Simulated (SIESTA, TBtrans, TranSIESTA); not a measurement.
**Transport through V chain with one bond drawn out by 0.3 Å, first of a series**

Aim: the trend of the conductance over a series that starts from V chain with one bond drawn out by 0.3 Å. The current runs along the third cell vector; the first and last atoms are layers of the leads.

Calculated with SIESTA 5.4.2, TranSIESTA 5.4.2 and TBtrans 5.4.2; PBEsol, numerical atomic orbitals (DZP), PseudoDojo norm-conserving files converted to PSML; Green functions with half-infinite leads, in the first sound run; inputs show where later runs differ.

## (1) The starting structure

The cell holds 12 atoms: 12 V. Its edges and angles: a = 9.000 Å, b = 9.000 Å, c = 26.700 Å, α = 90.0°, β = 90.0°, γ = 90.0°. Regions: left electrode layer, 4 atoms (4 V); scattering region, 4 atoms (4 V); right electrode layer, 4 atoms (4 V). Vacuum lies along a and b. The structure's axis is c.

Structure file:

```
V
1.0
     9.00000    0.00000    0.00000
     0.00000    9.00000    0.00000
     0.00000    0.00000   26.70000
V
12
Direct
  0.50000 0.50000 0.04120
  0.50000 0.50000 0.12360
  0.50000 0.50000 0.20599
  0.50000 0.50000 0.28839
  0.50000 0.50000 0.37079
  0.50000 0.50000 0.45318
  0.50000 0.50000 0.54682
  0.50000 0.50000 0.62921
  0.50000 0.50000 0.71161
  0.50000 0.50000 0.79401
  0.50000 0.50000 0.87640
  0.50000 0.50000 0.95880
```

## (2) One principal layer of the lead

First the electrode alone: a periodic run of one principal layer, saved for the self-energies. Its Fermi level is the reference for all that follows.

Contents of ELEC.fdf:

```
SystemLabel ELEC
NumberOfAtoms 4
NumberOfSpecies 1
%block ChemicalSpeciesLabel
  1 23 V
%endblock ChemicalSpeciesLabel
LatticeConstant 1.0 Ang
%block LatticeVectors
  9.000000 0.000000 0.000000
  0.000000 9.000000 0.000000
  0.000000 0.000000 8.800000
%endblock LatticeVectors
AtomicCoordinatesFormat Ang
%block AtomicCoordinatesAndAtomicSpecies
  4.500000 4.500000 1.100000 1
  4.500000 4.500000 3.300000 1
  4.500000 4.500000 5.500000 1
  4.500000 4.500000 7.700000 1
%endblock AtomicCoordinatesAndAtomicSpecies
%block DM.InitSpin
  1 2.00
  2 2.00
  3 2.00
  4 2.00
%endblock DM.InitSpin
XC.Functional GGA
XC.Authors PBEsol
PAO.BasisSize DZP
PAO.EnergyShift 0.01 Ry
PAO.SplitNorm 0.15
Mesh.Cutoff 300 Ry
ElectronicTemperature 300 K
Spin polarized
MaxSCFIterations 200
SCF.MustConverge true
SCF.DM.Tolerance 0.0001
SCF.H.Tolerance 0.001 eV
SCF.Mixer.Method Pulay
SCF.Mixer.Weight 0.05
SCF.Mixer.History 10
WriteMullikenPop 1
%block kgrid.MonkhorstPack
  1 0 0 0.0
  0 1 0 0.0
  0 0 36 0.0
%endblock kgrid.MonkhorstPack
Diag.ParallelOverK true
TS.HS.Save true
TS.DE.Save true
```

Run with:

```bash
> OMP_NUM_THREADS=1 mpirun -n 4 siesta ELEC.fdf > s0.lead.out
```

Log:

```text
[set-up: chosen lines alone; mixer, timer, moment and ruler lines and repeats of a warning are left out throughout]
                           *  WELCOME TO SIESTA  *
reinit: Reading from file ELEC.fdf
reinit: System Label: ELEC
Semicore shell(s) with  8 electrons included in the valence for V
%block PAO.Basis                 # Define Basis set
# WARNING: This information might be incomplete!
V                     5                    # Species label, number of l-shells
 n=3   0   1                         # n, l, Nzeta
   2.705
   1.000
 n=4   0   2                         # n, l, Nzeta
   7.312      5.436
   1.000      1.000
 n=3   1   1                         # n, l, Nzeta
   3.021
   1.000
 n=4   1   1                         # n, l, Nzeta
   7.312
   1.000
 n=3   2   2                         # n, l, Nzeta
   4.839      3.157
   1.000      1.000
%endblock PAO.Basis
siesta: System type = chain
initatomlists: Number of atoms, orbitals, and projectors:      4    76    72
redata: Spin configuration                          = collinear
redata: Mesh Cutoff                                 =   300.0000 Ry
redata: Max. number of SCF Iter                     =      200
Total number of electrons:    52.000000
siesta: k-grid: Number of k-points = 19
Attempting to read DM from file... Failed...
InitMesh: MESH = 96 x 96 x 96 = 884736
InitMesh: Mesh cutoff (required, used) =   300.000   314.456 Ry
[...]
iscf     Eharris(eV)        E_KS(eV)     FreeEng(eV)     dDmax    Ef(eV) dHmax(eV)
   scf:    1    -7987.237636    -8000.270560    -8000.291668  0.597449 -3.597861  1.351089
   scf:    2    -8000.526867    -8000.399834    -8000.420230  0.013350 -3.584866  1.322410
   scf:    3    -8001.470608    -8000.981480    -8001.002494  0.096233 -3.479431  1.059807
   scf:    4    -8001.292969    -8001.155477    -8001.176512  0.058277 -3.218333  0.179623
   scf:    5    -8001.153932    -8001.159442    -8001.180962  0.031528 -3.106230  0.315409
   scf:    6    -8001.190221    -8001.176125    -8001.197411  0.019245 -3.106601  0.114143
   scf:    7    -8001.174252    -8001.175630    -8001.196980  0.004044 -3.124491  0.079163
   scf:    8    -8001.175776    -8001.176807    -8001.198060  0.010023 -3.109737  0.153200
   scf:    9    -8001.176320    -8001.177521    -8001.198849  0.006032 -3.145382  0.071332
   scf:   10    -8001.177538    -8001.177530    -8001.198857  0.000187 -3.145767  0.072614
   scf:   11    -8001.178708    -8001.178186    -8001.199467  0.004934 -3.135424  0.006952
   scf:   12    -8001.178213    -8001.178206    -8001.199473  0.001324 -3.131879  0.013586
   scf:   13    -8001.178166    -8001.178194    -8001.199474  0.001087 -3.134860  0.006522
   scf:   14    -8001.178255    -8001.178221    -8001.199490  0.001034 -3.135874  0.001265
   scf:   15    -8001.178228    -8001.178224    -8001.199490  0.000068 -3.135845  0.000730
SCF Convergence by DM+H criterion
max |DM_out - DM_in|         :     0.0000683393
max |H_out - H_in|      (eV) :     0.0007302657
SCF cycle converged after 15 iterations
[...]
siesta: E_KS(eV) =            -8001.1782
[...]
Max    0.000000    constrained
[...]
siesta: Final energy (eV):
siesta:  Band Struct. =   -1588.832116
siesta:       Kinetic =    3403.103264
siesta:       Hartree =    6442.966704
siesta:         Edftu =       0.000000
siesta:       Eso     =       0.000000
siesta:    Ext. field =       0.000000
siesta:         Exch. =   -1152.590642
siesta:         Corr. =     -79.339072
siesta:     Bulk bias =       0.000000
siesta:   Exch.-corr. =   -1231.929714
siesta:  Ion-electron =  -16628.734117
siesta:       Ion-ion =      13.415638
siesta:       Ekinion =       0.000000
siesta: D3 dispersion =       0.000000
siesta:         Total =   -8001.178224
siesta:         Fermi =      -3.135845
[...]
WARNING: BASIS_ENTHALPY and BASIS_HARRIS_ENTHALPY files are deprecated. They will be removed in future releases.
[...]
Mulliken Atomic Populations:
Atom #   charge [q] valence [e]      Sz [e]  Species
     1    -0.000000   13.000000    1.638093  V
     2     0.000000   13.000000    1.638093  V
     3    -0.000000   13.000000    1.638094  V
     4     0.000000   13.000000    1.638093  V
-------------------------------------------
 Total    -0.000000                6.552373
[...]
Job completed
Job completed
```

The job ended after 10 s (4 MPI ranks of Arm Neoverse N1, shared host; peak memory 0.78 GiB).

Numbers from this step:

| Item | Value |
| --- | --- |
| free energy | -8001.1995 eV |
| Fermi energy | -3.136 eV |
| orbitals | 76 |
| largest coupling past the next principal layer | 0 eV |

SIESTA lists orbital radii in bohr. The longest on the lead's atoms, 7.31 bohr, is 3.87 Å, so two such orbitals overlap up to 7.74 Å; the nearest atoms of layers two apart are 11.00 Å apart. The projectors of the pseudopotentials let the Hamiltonian reach a little farther than the overlap.

A principal layer may touch only the next one. The stored Hamiltonian has no element past the next layer.

## (3) Self-consistent junction, 0 V, case stretch 0.3 Å

This step: PBEsol, numerical atomic orbitals (DZP), PseudoDojo norm-conserving files converted to PSML; open system by non-equilibrium Green functions (TranSIESTA 5.4.2).

Now the junction itself. A periodic cycle gives a start, then the density is found from Green functions with open boundaries, summed on a complex contour that starts below the deepest valence shell.

Contents of DEV.fdf:

```
SystemLabel DEV
NumberOfAtoms 12
NumberOfSpecies 1
%block ChemicalSpeciesLabel
  1 23 V
%endblock ChemicalSpeciesLabel
LatticeConstant 1.0 Ang
%block LatticeVectors
  9.000000 0.000000 0.000000
  0.000000 9.000000 0.000000
  0.000000 0.000000 26.700000
%endblock LatticeVectors
AtomicCoordinatesFormat Ang
%block AtomicCoordinatesAndAtomicSpecies
  4.500000 4.500000 1.100000 1
  4.500000 4.500000 3.300000 1
  4.500000 4.500000 5.500000 1
  4.500000 4.500000 7.700000 1
  4.500000 4.500000 9.900000 1
  4.500000 4.500000 12.100000 1
  4.500000 4.500000 14.600000 1
  4.500000 4.500000 16.800000 1
  4.500000 4.500000 19.000000 1
  4.500000 4.500000 21.200000 1
  4.500000 4.500000 23.400000 1
  4.500000 4.500000 25.600000 1
%endblock AtomicCoordinatesAndAtomicSpecies
%block DM.InitSpin
  1 2.00
  2 2.00
  3 2.00
  4 2.00
  5 2.00
  6 2.00
  7 2.00
  8 2.00
  9 2.00
  10 2.00
  11 2.00
  12 2.00
%endblock DM.InitSpin
XC.Functional GGA
XC.Authors PBEsol
PAO.BasisSize DZP
PAO.EnergyShift 0.01 Ry
PAO.SplitNorm 0.15
Mesh.Cutoff 300 Ry
ElectronicTemperature 300 K
Spin polarized
MaxSCFIterations 200
SCF.MustConverge true
SCF.DM.Tolerance 0.002
SCF.H.Tolerance 0.03 eV
TS.SCF.DM.Tolerance 0.0001
TS.SCF.H.Tolerance 2.205e-04 Ry
SCF.Mixer.Method Pulay
SCF.Mixer.Weight 0.05
SCF.Mixer.History 10
WriteMullikenPop 1
%block kgrid.MonkhorstPack
  1 0 0 0.0
  0 1 0 0.0
  0 0 6 0.0
%endblock kgrid.MonkhorstPack
%block TS.Elecs
  Left
  Right
%endblock TS.Elecs
%block TS.Elec.Left
  HS ELEC.TSHS
  DM-init bulk
  chemical-potential Left
  semi-inf-direction -A3
  electrode-position 1
  bulk true
  Eta 0.0001 eV
  Out-of-core true
  tbt.Out-of-core false
%endblock TS.Elec.Left
%block TS.Elec.Right
  HS ELEC.TSHS
  DM-init bulk
  chemical-potential Right
  semi-inf-direction +A3
  electrode-position end -1
  bulk true
  Eta 0.0001 eV
  Out-of-core true
  tbt.Out-of-core false
%endblock TS.Elec.Right
%block TS.ChemPots
  Left
  Right
%endblock TS.ChemPots
%block TS.ChemPot.Left
  mu V/2
  contour.eq
    begin
      C-Left
      T-Left
    end
%endblock TS.ChemPot.Left
%block TS.Contour.C-Left
  part circle
  from -90.0 eV + V/2 to -10 kT + V/2
  points 40
  method g-legendre
%endblock TS.Contour.C-Left
%block TS.Contour.T-Left
  part tail
  from prev to inf
  points 10
  method g-fermi
%endblock TS.Contour.T-Left
%block TS.ChemPot.Right
  mu -V/2
  contour.eq
    begin
      C-Right
      T-Right
    end
%endblock TS.ChemPot.Right
%block TS.Contour.C-Right
  part circle
  from -90.0 eV - V/2 to -10 kT - V/2
  points 40
  method g-legendre
%endblock TS.Contour.C-Right
%block TS.Contour.T-Right
  part tail
  from prev to inf
  points 10
  method g-fermi
%endblock TS.Contour.T-Right
TS.Elecs.Neglect.Principal true
TS.Contours.Eq.Pole 2.5 eV
%block TS.Contours.nEq
  neq
%endblock TS.Contours.nEq
%block TS.Contour.nEq.neq
  part line
  from -|V|/2 - 5 kT to |V|/2 + 5 kT
  delta 0.02 eV
  method mid-rule
%endblock TS.Contour.nEq.neq
SaveElectrostaticPotential true
DM.UseSaveDM true
SolutionMethod transiesta
TS.Voltage 0 eV
TS.SCF.dQ.Converge false
TS.Contours.nEq.Eta 0.005 eV
```

Run with:

```bash
> OMP_NUM_THREADS=1 mpirun -n 4 siesta DEV.fdf > s0.scf0.out
```

Log:

```text
[set-up: chosen lines alone; mixer, timer, moment and ruler lines and repeats of a warning are left out throughout]
                           *  WELCOME TO SIESTA  *
reinit: Reading from file DEV.fdf
reinit: System Label: DEV
Semicore shell(s) with  8 electrons included in the valence for V
# WARNING: This information might be incomplete!
siesta: System type = chain
initatomlists: Number of atoms, orbitals, and projectors:     12   228   216
redata: Spin configuration                          = collinear
redata: Mesh Cutoff                                 =   300.0000 Ry
redata: Max. number of SCF Iter                     =      200
Total number of electrons:   156.000000
siesta: k-grid: Number of k-points = 4
ts: Voltage                                         =    0.0000 Volts
ts: Electronic temperature                          =  300.000000 K
ts: Solution method                                 =    BTD
ts:           >> Electrodes <<
ts: >> Left
ts:   Semi-infinite direction for electrode         = negative wrt. E3
ts:   Chemical shift                                =    0.000000 eV
ts:   Electronic temperature                        =  300.000000 K
ts:   Bulk H, S in electrode region                 =    T
ts: >> Right
ts:   Semi-infinite direction for electrode         = positive wrt. E3
ts:   Chemical shift                                =    0.000000 eV
ts:   Electronic temperature                        =  300.000000 K
ts:   Bulk H, S in electrode region                 =    T
ts:            >> Residual contour <<
ts:    Number of poles                              =   16
ts:          >> Equilibrium contour <<
 Left principal cell is perfect!
 Right principal cell is perfect!
Attempting to read DM, EDM from TSDE file... Failed...
Attempting to read DM from file... Failed...
transiesta: Initialization run using siesta
InitMesh: MESH = 96 x 96 x 288 = 2654208
InitMesh: Mesh cutoff (required, used) =   300.000   314.456 Ry
[...]
iscf     Eharris(eV)        E_KS(eV)     FreeEng(eV)     dDmax    Ef(eV) dHmax(eV)
   scf:    1   -23919.369316   -23985.663079   -23985.727614  0.629531 -3.530650 23.274629
   scf:    2   -23667.502922   -23911.318142   -23911.381056  0.839485 -3.754301 57.689691
   scf:    3   -24012.060949   -23998.635152   -23998.693863  0.396100 -3.572523  6.791849
   scf:    4   -24001.260188   -24001.162456   -24001.221522  0.108173 -3.575364  1.624503
   scf:    5   -24001.681843   -24001.432453   -24001.488059  0.018089 -3.568278  1.740856
   scf:    6   -24002.032562   -24002.221518   -24002.283811  0.166027 -3.510057  3.801253
   scf:    7   -24002.069809   -24002.146673   -24002.208890  0.003273 -3.510718  3.956227
   scf:    8   -24003.397059   -24002.879574   -24002.941530  0.039027 -3.460538  2.671089
   scf:    9   -24002.904293   -24003.078101   -24003.145048  0.066587 -3.212540  2.306683
   scf:   10   -24003.379257   -24003.279191   -24003.345009  0.019360 -3.249801  0.859173
   scf:   11   -24002.158664   -24002.896777   -24002.959940  0.056098 -3.215332  2.283434
   scf:   12   -24002.836130   -24003.192279   -24003.256284  0.066940 -3.230172  2.416074
[... 44 further cycles ...]
ts-scf:   26   -30818.650977   -30818.657978   -30818.657978  0.000503 -3.253561  0.005680
ts-q:         D        E1        C1        E2        C2         dQ    Qup-Qdn
ts-q:    51.036    50.964     0.990    50.964     0.990 -0.201E-01  0.200E+02
ts-scf:   27   -30818.650083   -30818.654054   -30818.654054  0.000054 -3.253561  0.006843
ts-q:    51.044    50.964     0.986    50.964     0.985 -0.211E-01  0.200E+02
ts-scf:   28   -30818.566280   -30818.610191   -30818.610191  0.003185 -3.253561  0.006609
ts-q:    51.047    50.964     0.984    50.964     0.984 -0.214E-01  0.200E+02
ts-scf:   29   -30818.599822   -30818.605022   -30818.605022  0.001091 -3.253561  0.005630
ts-q:    51.051    50.964     0.982    50.964     0.982 -0.216E-01  0.200E+02
ts-scf:   30   -30818.574126   -30818.589578   -30818.589578  0.001963 -3.253561  0.003632
ts-q:    51.052    50.964     0.981    50.964     0.981 -0.220E-01  0.200E+02
ts-scf:   31   -30818.578764   -30818.584196   -30818.584196  0.000591 -3.253561  0.003497
ts-q:    51.054    50.964     0.980    50.964     0.980 -0.221E-01  0.200E+02
ts-scf:   32   -30818.578518   -30818.581360   -30818.581360  0.000901 -3.253561  0.004118
ts-q:    51.056    50.964     0.979    50.964     0.979 -0.225E-01  0.200E+02
ts-scf:   33   -30818.539217   -30818.560313   -30818.560313  0.001696 -3.253561  0.001494
ts-q:    51.057    50.964     0.979    50.964     0.979 -0.224E-01  0.200E+02
ts-scf:   34   -30818.562016   -30818.561159   -30818.561159  0.000160 -3.253561  0.000806
ts-q:    51.056    50.964     0.979    50.964     0.979 -0.222E-01  0.200E+02
ts-scf:   35   -30818.565947   -30818.563536   -30818.563536  0.000111 -3.253561  0.001224
ts-q:    51.056    50.964     0.979    50.964     0.979 -0.223E-01  0.200E+02
ts-scf:   36   -30818.560465   -30818.562003   -30818.562003  0.000243 -3.253561  0.000688
ts-q:    51.056    50.964     0.979    50.964     0.979 -0.222E-01  0.200E+02
ts-scf:   37   -30818.562504   -30818.562252   -30818.562252  0.000050 -3.253561  0.000553
SCF Convergence by DM+H criterion
max |DM_out - DM_in|         :     0.0000496196
max |H_out - H_in|      (eV) :     0.0005527509
     Q(TS) - Q(dev)          :    -0.0222355051
SCF cycle converged after 37 iterations
[...]
siesta: E_KS(eV) =           -24001.6564
[...]
Max    1.798500    constrained
[...]
Max    1.798500    constrained
[...]
transiesta: Charge distribution, target =    156.00000
Total charge                  [Q]  :     87.97981     67.99796    155.97776
Device                        [D]  :     29.10070     21.95508
Left                          [E1] :    28.70771     22.25604
Left                 / device [C1] :     0.44761      0.53151
Right                         [E2] :    28.70771     22.25604
Right                / device [C2] :     0.44761      0.53151
Other                         [O]  :      0.56848      0.46777
Excess charge                [dQ]  : -2.22355E-02
[...]
siesta: Final energy (eV):
siesta:  Band Struct. =   -4783.171204
siesta:       Kinetic =   10217.368116
siesta:       Hartree =   19188.245377
siesta:         Edftu =       0.000000
siesta:       Eso     =       0.000000
siesta:    Ext. field =       0.000000
siesta:         Exch. =   -3459.254490
siesta:         Corr. =    -237.512285
siesta:     Bulk bias =       0.000000
siesta:   Exch.-corr. =   -3696.766774
siesta:  Ion-electron =  -49628.377567
siesta:       Ion-ion =     -82.125517
siesta:       Ekinion =       0.000000
siesta: D3 dispersion =       0.000000
siesta:         Total =  -24001.656366
ts:         E-dN  =       0.000000
ts:     Band Stru =   -1603.606495
ts:       Kinetic =    3421.806340
ts:      Ion-elec =  -49649.721677
ts:         Total =  -30818.562252
siesta:         Fermi =      -3.253561
siesta: Atomic forces (eV/Ang):
siesta:      1    0.000000    0.000000    0.016849
siesta:      2    0.000000    0.000000    0.036104
siesta:      3    0.000000   -0.000000   -0.339521
siesta:      4   -0.000000   -0.000000   -0.652336
siesta:      5    0.000000    0.000000    1.094817
siesta:      6    0.000000   -0.000000   -1.798500
siesta:      7   -0.000000    0.000000    1.798484
siesta:      8   -0.000000    0.000000   -1.094808
siesta:      9    0.000000   -0.000000    0.652323
siesta:     10   -0.000000    0.000000    0.339526
siesta:     11    0.000000    0.000000   -0.036096
siesta:     12   -0.000000    0.000000   -0.016842
siesta: ----------------------------------------
siesta:    Tot    0.000000    0.000000    0.000000
[...]
WARNING: BASIS_ENTHALPY and BASIS_HARRIS_ENTHALPY files are deprecated. They will be removed in future releases.
[...]
Mulliken Atomic Populations:
Atom #   charge [q] valence [e]      Sz [e]  Species
     1    -0.000000   13.000000    1.638093  V
     2     0.000013   12.999987    1.638102  V
     3     0.005555   12.994445    1.627405  V
     4     0.023000   12.977000    1.556470  V
     5    -0.053334   13.053334    0.474677  V
     6     0.035887   12.964113    3.056180  V
     7     0.035886   12.964114    3.056183  V
     8    -0.053337   13.053337    0.474672  V
     9     0.022998   12.977002    1.556471  V
    10     0.005555   12.994445    1.627404  V
    11     0.000012   12.999988    1.638102  V
    12     0.000000   13.000000    1.638093  V
-------------------------------------------
 Total     0.022236               19.981852
[...]
dhscf: Vacuum level (max, mean) =   -0.194514   -0.243807 eV
[...]
Job completed
Job completed
```

The job ended after 2 min (4 MPI ranks; peak memory 1.1 GiB).

This step gave:

```
orbitals                         : 228
excess charge of the open region : -0.0222 e
```

Mulliken moment by atom:

```
atom  Mulliken moment (μB)
  V1                  1.64
  V2                  1.64
  V3                  1.63
  V4                  1.56
  V5                  0.47
  V6                  3.06
  V7                  3.06
  V8                  0.47
  V9                  1.56
 V10                  1.63
 V11                  1.64
 V12                  1.64
```

The open region is not held to a fixed charge; it ends 0.022 electron under neutrality, which is small. The largest force on an atom between the electrode layers and over 3 Å from them is 1.8 eV/Å, so this geometry lies well off its minimum at this level.

(Continued in part 2 of 4.)

[Logs are printed without paths, hosts, clocks, repeated set-up lines and the standing remarks that a program may print on its own settings, such as how far it seeks lower states.]

[Hosts, paths, dates, database ids (printed as entryN), source tags and the programs' standing remarks are cut or masked in the printed files.]

[The hand estimate by Mott's formula is printed only where it lies within 25 % of the full integral.]
